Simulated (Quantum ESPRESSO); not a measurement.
# AlN: polytypes and their gaps

Polytypes differ only in how the bilayers stack. How do gap and energy follow the share h of hexagonal layers?

Calculated with Quantum ESPRESSO 7.5, PBEsol, GBRV 1.5 ultrasoft potentials, cutoff 680 eV, Fermi–Dirac smearing 0.02 eV, k-mesh 13×13×13, no spin polarisation, no spin-orbit coupling in one row; meshes follow the cell at fixed spacing.

The series also meant to hold 0.4 (share of hexagonal layers); those runs didn't finish, missed their thresholds or give no value for this table.

| polytype | h | atoms | space group | in-plane a (Å) | gap (eV) | lowest empty level | energy above the first row (meV a formula unit) |
| --- | --- | --- | --- | --- | --- | --- | --- |
| 3C | 0 | 2 | F-43m | 3.0966 | 3.177 | off Γ, indirect | 0.0 |
| 8H | 0.25 | 16 | P6_3mc | 3.1004 | 3.499 | off Γ, indirect | −10.1 |
| 4H | 0.5 | 8 | P6_3mc | 3.1043 | 3.889 | off Γ, indirect | −20.8 |
| 9R | 0.6667 | 6 | R3m | 3.1074 | 4.062 | at Γ | −27.8 |
| 2H | 1 | 4 | P6_3mc | 3.1145 | 4.080 | at Γ | −43.4 |

**Question.** Estimate the gap at h = 0.3333, a row left out above.

The gap is fitted as a line in h, over h = 0, 0.25 and 0.5. Rows of larger h or with the lowest empty level of another kind are set aside; among the rest its place may still shift.

A straight line through the 3 rows: the means are 0.25 for h and 3.5217 for the gap, Σ(Δx)² = 0.125 and ΣΔxΔy = 0.178, so the slope is 0.178/0.125 = 1.424 and the intercept 3.5217 − (1.424)(0.25) = 3.1657.

The line gives 3.640 eV. The run itself gives 3.678 eV, so the estimate misses by 0.038 eV, more than the largest misfit of the fitted rows (0.023 eV).

With the withheld row included, the lowest energy is at h = 1, and all rows lie within 43.4 meV a formula unit; the meshes differ from cell to cell, so differences of a meV or two aren't resolved. Semilocal functionals give gaps that are too small, and the error differs from valley to valley, so the order of close valleys can be wrong too.

Measured cost of this study's runs, whether or not they are used above (Quantum ESPRESSO's pw.x, cell relaxation, bands at fixed density and linear response, PBEsol, AlN, cutoff 680.3 eV), on shared hosts:

| atoms | k-mesh | hardware | wall time |
| --- | --- | --- | --- |
| 2 | 13×13×13 | 8 MPI ranks of Arm Neoverse V2 | 14 s |
| 16 | 12×12×2 | 8 MPI ranks of Arm Neoverse V1 | 14 min |
| 12 | 12×12×3 | 8 MPI ranks of Arm Neoverse N1 | 10 min |
| 8 | 12×12×4 | 8 MPI ranks of Arm Neoverse N1 | 6.2 min |
| 6 | 12×12×12 | 8 MPI ranks of Arm Neoverse N1 | 53 min |
| 4 | 12×12×7 | 8 MPI ranks of Arm Neoverse N1 | 100 s |
